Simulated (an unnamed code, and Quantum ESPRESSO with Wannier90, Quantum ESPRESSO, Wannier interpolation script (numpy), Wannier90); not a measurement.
# 1T FeS2 monolayer: Hall conductivities by two programs

Aim: run one cell of 1T FeS2 monolayer through two programs and see how far the Hall conductivities agree, and at what cost.

Method: PBE, plane waves, spinors with spin–orbit coupling; Wannier interpolation, in the unnamed code, and Quantum ESPRESSO with Wannier90.

## Step 1: The structure

The cell holds 3 atoms: 1 Fe and 2 S. Its edges and angles: a = 3.252 Å, b = 3.252 Å, c = 15.740 Å, α = 90.0°, β = 90.0°, γ = 120.0°. own sheet built from covalent radii, 13 A of vacuum; start for a relaxation. Vacuum lies along c.

 

## Step 2: Coarse relaxation

The built sheet is only a guess, so atoms and in-plane cell are relaxed first, cheaply: no spin–orbit coupling and a coarse mesh. The height of the cell is held.

input.yaml

```yaml
crystal:
  lattice:
    - [3.25164, 0.0, 0.0]
    - [-1.62582, 2.816003, 0.0]
    - [0.0, 0.0, 15.74]
  atoms:
    - { symbol: Fe, position: [0.0, 0.0, 0.5], spin: 4.0 }
    - { symbol: S, position: [0.33333333, 0.66666667, 0.58688119] }
    - { symbol: S, position: [0.66666667, 0.33333333, 0.41311881] }
magnetization:
  spin_polarized: true
kpoints:
  mp_grid: { grid: [6, 6, 1] }
scf:
  occupations: { method: fermi_dirac, width: 0.05 }
  max_iter: 100
hamiltonian:
  xc: pbe
relax:
  adjacent_minimum: "off"
  f_tol: 0.05
  max_steps: 40
  cell: { fix: [c, alpha, beta] }
```

On the command line:

```sh
$ dft run input.yaml --threads 4 --pin off --max-ram 10240MiB --backend cpu --events-out ev --progress --plain --runs-dir out
```

Numbers of over 12 decimals in the logs are rounded to 6 here.

What it wrote:

```text
Engine: dft, aarch64-unknown-linux-gnu
Pseudopotentials: kind: paw
Pseudopotential: Fe, paw, valence charge 16, recommended cutoff 420 eV (normal), Fe.paw
Pseudopotential: S, paw, valence charge 6, recommended cutoff 420 eV (normal), S.paw
Functional definition: PBE
  parameter kappa = 0.804
  parameter beta = 0.066725
[...]
F+E_penalty+E_count = -6285.57733721 eV   max|allowed force component| = 1.037e-2 eV/Å   (the final SCF, on the basis selected at the relaxed cell)
  cell:  # Å, volume = 139.0322 Å³
    - [3.193670, 0, 0]
    - [-1.596835, 2.765799, 0]
    - [0, 0, 15.74]
  atoms:
    - { symbol: Fe, position: [0, 0, 0.5] }
    - { symbol: S, position: [0.333333, 0.666667, 0.584620] }
    - { symbol: S, position: [0.666667, 0.333333, 0.415380] }
[key lines of the parts left out:]
SCF converged after 8 iterations
Magnetization: 1.7469 μB (14.8734 up, 13.1266 down)
Free energy (F): -6285.577337 eV
Fermi energy:    -0.290535 eV
P = ⅓ Tr σ = 0.0067 GPa (0.067 kbar)
```

Elapsed: 4.9 s, on 4 threads of Arm Neoverse V2, shared host; peak memory 0.42 GiB; 16 s of CPU time.

The steps of the relaxation:

```csv
step,energy less that of the first step (eV),largest force component (eV/Å),pressure (GPa),volume (Å³)
1,0.0000,0.7105,-2.05,144.13
2,-0.0492,0.2175,-0.83,142.23
3,-0.0586,0.0455,0.02,139.58
4,-0.0591,0.0103,0.01,139.03
5*,-0.0588,0.0104,0.01,139.03
```

Relaxation steps marked * repeat the geometry before them on a plane-wave basis chosen anew for their cell, so energy and pressure can jump there.

Forces are held to the 12 operations that the run works with; a distortion that breaks them can't arise in this run.

```
cell as run  before  after  change
      a (Å)   3.252  3.194  -1.8 %
      b (Å)   3.252  3.194  -1.8 %
```

The atoms that moved most (Å, along periodic axes as changes of fractional coordinates times the final cell, across vacuum about the mean position):

```csv
atom,dx,dy,dz,length
S2,0.000,0.000,-0.036,0.036
S3,0.000,0.000,0.036,0.036
```

Final coordinates:

```xyz
3
Lattice="3.1937 0.0000 0.0000 -1.5968 2.7658 0.0000 0.0000 0.0000 15.7400" Properties=species:S:1:pos:R:3
Fe    0.0000    0.0000    7.8700
S     0.0000    1.8439    9.2019
S     1.5968    0.9219    6.5381
```

## Step 3: Relaxation

A finer mesh and a tighter force limit finish the relaxation; a new start also renews the basis for the changed cell.

input.yaml, the sections that differ from step 2:

```yaml
crystal:
  lattice:
    - [3.1936695151, 0.0, 0.0]
    - [-1.5968347575, 2.7657989314, 0.0]
    - [0.0, 0.0, 15.74]
  atoms:
    - { symbol: Fe, position: [0.0, 0.0, 0.5], spin: 4.0 }
    - { symbol: S, position: [0.3333333333, 0.6666666667, 0.5846201504] }
    - { symbol: S, position: [0.6666666667, 0.3333333333, 0.4153798496] }
kpoints:
  mp_grid: { grid: [9, 9, 1] }
relax:
  adjacent_minimum: "off"
  f_tol: 0.01
  max_steps: 60
  cell: { fix: [c, alpha, beta] }
# magnetization, scf, hamiltonian: as in step 2
```

What it wrote:

```text
[...]
Crystal: 3 atoms, lattice volume = 139.032 Å³
Basis set: ecut = 420 eV, 2753 PW (Γ), exchange–correlation on 48×48×216 points (8 copies of the dense FFT grid, shifted against one another)
Bands: 20, of which v1, the nominal top of the filled ones, is band 14 counted from 1 (13 counted from 0)
Symmetry: 12 space group operations
[...]
P = ⅓ Tr σ = -0.0114 GPa (-0.114 kbar)
--- Relaxed structure (3 steps of the walk, 3 accepted, 1 SCFs on fresh bases) ---
[...]
cell:  # Å, volume = 139.5302 Å³
    - [3.199384, -2.8919228455053677e-11, 0]
    - [-1.599692, 2.770748, 0]
    - [0, 0, 15.74]
  atoms:
    - { symbol: Fe, position: [0, 0, 0.5] }
    - { symbol: S, position: [0.333333, 0.666667, 0.584532] }
    - { symbol: S, position: [0.666667, 0.333333, 0.415468] }
[key lines of the parts left out:]
SCF converged after 9 iterations
Magnetization: 1.8110 μB (14.9055 up, 13.0945 down)
Free energy (F): -6285.582898 eV
Fermi energy:    -0.327163 eV
```

Elapsed: 5.3 s, on 4 threads; peak memory 0.46 GiB; 18 s of CPU time.

Relaxation path:

```
step  energy less that of the first step (eV)  largest force component (eV/Å)  pressure (GPa)  volume (Å³)
   1                                   0.0000                          0.0109            0.09       139.03
   2                                  -0.0001                          0.0101            0.04       139.38
   3                                  -0.0001                          0.0056           -0.01       139.53
  4*                                  -0.0002                          0.0056           -0.01       139.53
```

Relaxation steps marked * repeat the geometry before them on a plane-wave basis chosen anew for their cell, so energy and pressure can jump there.

The run keeps the 12 symmetry operations that it works with, so distortions that break them were not tested.

| cell as run | before | after | change |
| --- | --- | --- | --- |
| a (Å) | 3.194 | 3.199 | +0.2 % |
| b (Å) | 3.194 | 3.199 | +0.2 % |

Final coordinates:

```xyz
3
Lattice="3.1994 0.0000 0.0000 -1.5997 2.7707 0.0000 0.0000 0.0000 15.7400" Properties=species:S:1:pos:R:3
Fe    0.0000    0.0000    7.8700
S     0.0000    1.8472    9.2005
S     1.5997    0.9236    6.5395
```

The relaxations use PAW potentials, the runs below norm-conserving ones.

## Step 4: Self-consistent run, the unnamed code

Anomalous and spin Hall currents need spin–orbit coupling here, so the states are spinors from the start. The run fixes the density and the energy scale for the windows of the Wannier step. With the coupling on, the direction of the moments lowers the symmetry and decides which components may be finite. A path through the zone is solved too, as a test for the model.

Starting order: parallel moments, majority spin along (0.00, 0.00, 1.00).

input.yaml

```yaml
crystal:
  lattice:
    - [3.199383901, 0.0, 0.0]
    - [-1.5996919505, 2.7707477348, 0.0]
    - [0.0, 0.0, 15.74]
  atoms:
    - { symbol: Fe, position: [0.0, 0.0, 0.5], spin: 4.0, spin_axis: [0.0, 0.0, 1.0] }
    - { symbol: S, position: [0.3333333333, 0.6666666667, 0.5845316685] }
    - { symbol: S, position: [0.6666666667, 0.3333333333, 0.4154683315] }
kpoints:
  mp_grid: { grid: [8, 8, 1] }
  band_path:
    path:
      - [0.0, 0.0, 0.0]
      - [0.5, 0.0, 0.0]
      - [0.3333333333, 0.3333333333, 0.0]
      - [0.0, 0.0, 0.0]
    npoints: 15
scf:
  occupations: { method: fermi_dirac, width: 0.05 }
  n_extra_bands: 10
  max_iter: 120
hamiltonian:
  xc: pbe
  pseudopotentials: { kind: nc_fr }
magnetization:
  noncollinear: true
  spin_orbit: true
basis:
  ecutwfc: 980.0
output:
  write_bands: true
  eigenvalues: true
checkpoint:
  write: ck
```

What it wrote:

```text
Warning: basis.ecutwfc = 980 eV is below the records' recommended 1224.512381 eV, and the density's cutoff is lower with it unless basis.ecutrho_ratio is high enough to keep the records' density cutoff: compare with a run at a higher cutoff
[...]
Crystal: 3 atoms, lattice volume = 139.530 Å³
Basis set: ecut = 980 eV, 9723 PW (Γ)
[...]
k-point 0: bands = [... 24 lower, -1.1153, -0.3568, -0.1252, -0.0410, -0.0388, 0.0451, 1.8672, 1.9002, ... 6 higher]
  k-point 1: bands = [... 24 lower, -1.4778, -0.7297, -0.6647, -0.2085, 0.1886, 0.2378, 1.0622, 1.7114, ... 6 higher]
  k-point 2: bands = [... 24 lower, -1.5807, -1.2976, -0.9729, -0.7224, 0.2139, 0.2882, 0.4636, 1.2762, ... 6 higher]
  k-point 9: bands = [... 24 lower, -2.3055, -1.8048, -1.6264, -0.4232, -0.0164, 0.0811, 0.4299, 0.9189, ... 6 higher]
[key lines of the parts left out:]
SCF converged after 20 iterations
Magnetization: |M| = 1.8203 μB,  M = (+0.0000, -0.0000, +1.8203) μB
Free energy (F): -4011.566283 eV
Fermi energy:    -0.238760 eV
```

Elapsed: 52 s, on 4 threads; peak memory 1.6 GiB.

This step gave:

```yaml
fermi_energy: -0.2388 eV
magnetization: 1.820 μB
```

The run ends ferromagnetic, in the typed pattern.

The cutoff lies under the one recommended for these potentials, to save time; total energies need not be converged at it.

## Step 5: Topological invariants

The run restarts from the converged density, follows the filled states over planes of the zone, and reads parities where the symmetry of the state allows it.

input.yaml, the sections that differ from step 4:

```yaml
kpoints:
  mp_grid: { grid: [8, 8, 1] }
checkpoint:
  read: ck
output:
  topological_invariants: true
# crystal, scf, hamiltonian, magnetization, basis: as in step 4
```

What it wrote:

```text
[...]
Crystal: 3 atoms, lattice volume = 139.530 Å³
Basis set: ecut = 980 eV, 9723 PW (Γ)
Bands: 38, of which v1, the nominal top of the filled ones, is band 28 counted from 1 (27 counted from 0)
Symmetry: 6 space group operations + 6 with time reversal
[...]
k-points: 10 of 64 (time reversal used)
[...]
smallest direct gap kept (no minimum is searched for): 0.0022 eV, known to 6.4e-4 eV, at k = (0.0000, 0.0000, 0.0000) in reciprocal vectors
  plane       C
  k3 = 0      –   in a cell that reaches it, or an image of one, bands 28 and 29 are not found separated: smallest gap kept 0.0022 eV, known to 6.4e-4 eV, at k = (0.0000, 0.0000, 0.0000) in reciprocal vectors
[key lines of the parts left out:]
Converged-ψ floor refinement (derivative, response, wavefunction or occupation consumer): ⟨swp⟩=11.0  Hψ=1871  notcnv=0
SCF converged after 3 iterations
Magnetization: |M| = 1.8203 μB,  M = (+0.0000, +0.0000, +1.8203) μB
Free energy (F): -4011.566283 eV
Fermi energy:    -0.238728 eV
```

Wall time 34 s (4 threads); peak memory 1.6 GiB; 2.2 min of CPU time.

Planes of the zone:

```csv
normal,place,result
b3,centre,bands touch or are unresolved
```

The lowest 28 bands and the next ones touch, or come too close for this mesh to tell, so no index of the whole zone is read.

## Step 6: The Wannier set

Hall sums need up to millions of k-points, far too many to solve directly. Wannier functions carry the Hamiltonian from a coarse mesh to any point. States in the frozen window are kept exactly on the mesh, and the wide outer window gives the s and p orbitals states to project on.

Trial orbitals: Fe 4s, Fe 3d, S 3s and S 3p (28 spinor functions). The windows are counted from the Fermi energy of the run before: outer to 12.0 eV above it, frozen to 3.0 eV.

input.yaml, the sections that differ from step 5:

```yaml
checkpoint:
  read: ck
  post_process_only: true
output:
  wannier:
    kmesh: [5, 5, 1]
    projections:
      - { species: Fe, l: s, shell: 4 }
      - { species: Fe, l: d, shell: 3 }
      - { species: S, l: s, shell: 3 }
      - { species: S, l: p, shell: 3 }
    seedname: w
    disentanglement:
      window: [-15.36, 11.75]
      frozen_window: [-15.36, 2.76]
      conv_tol: 1.0e-07
      mix: 1.0
    minimise: true
    conv_tol: 1.0e-05
    max_iter: 1500
    write_tb: true
    ahc: { kmesh: [15, 15, 1], sigma_tolerance_s_per_cm: 50.0 }
# crystal, kpoints, scf, hamiltonian, magnetization, basis: as in step 5
```

What it wrote:

```text
[...]
Crystal: 3 atoms, lattice volume = 139.530 Å³
Basis set: ecut = 980 eV, 9723 PW (Γ)
Bands: 38, of which v1, the nominal top of the filled ones, is band 28 counted from 1 (27 counted from 0)
Symmetry: 6 space group operations + 6 with time reversal
[...]
k-points: 10 of 64 (time reversal used)
Projection manifold: j_resolved (fully-relativistic pseudo-atomic orbitals)
[...]
WARN: <dir> 108 periodic images of 108 elements of H(R) lie 4.88e-4 to 1.95e-3 Å beyond their element's nearest image, near the 9.77e-4 Å window within which an element is shared among its images; whether they share it moves the interpolated H(k) by 3.9e-3 eV (Frobenius norm, root mean square over the Brillouin zone); at the model's own mesh points H(k) does not change
[key lines of the parts left out:]
Magnetization: |M| = 1.8203 μB,  M = (+0.0000, -0.0000, +1.8203) μB
Free energy (F): -4011.566283 eV
Fermi energy:    -0.238760 eV
```

Run time: 36 s. Hardware: 4 threads; peak memory 1.3 GiB; 2.3 min of CPU time.

This step gave:

- gauge-invariant spread: 25.76 Å²
- total spread: 31.67 Å²
- line searches of the spread: 47
- subspace iterations: 801

The run warns that some states missed the solver's threshold; the test on the path below shows whether that reached the model.

(Continued in part 2 of 3.)

[Logs and program files are shortened in this print: banners, set-up blocks, solver, clock and traceback lines can be left out without a mark of their own.]

[Logs are printed without paths, hosts, clocks, repeated set-up lines and the standing remarks that a program may print on its own settings, such as how far it seeks lower states.]

[Hosts, paths, dates, database ids (printed as entryN), source tags and the programs' standing remarks are cut or masked in the printed files.]

[Where a cell is said to come from a database of computed structures, the database is the Materials Project.]

[Lattice constants of own cells that a recipe calls measured were typed without a cited source.]

[This study's Quantum ESPRESSO runs used version 7.5.]
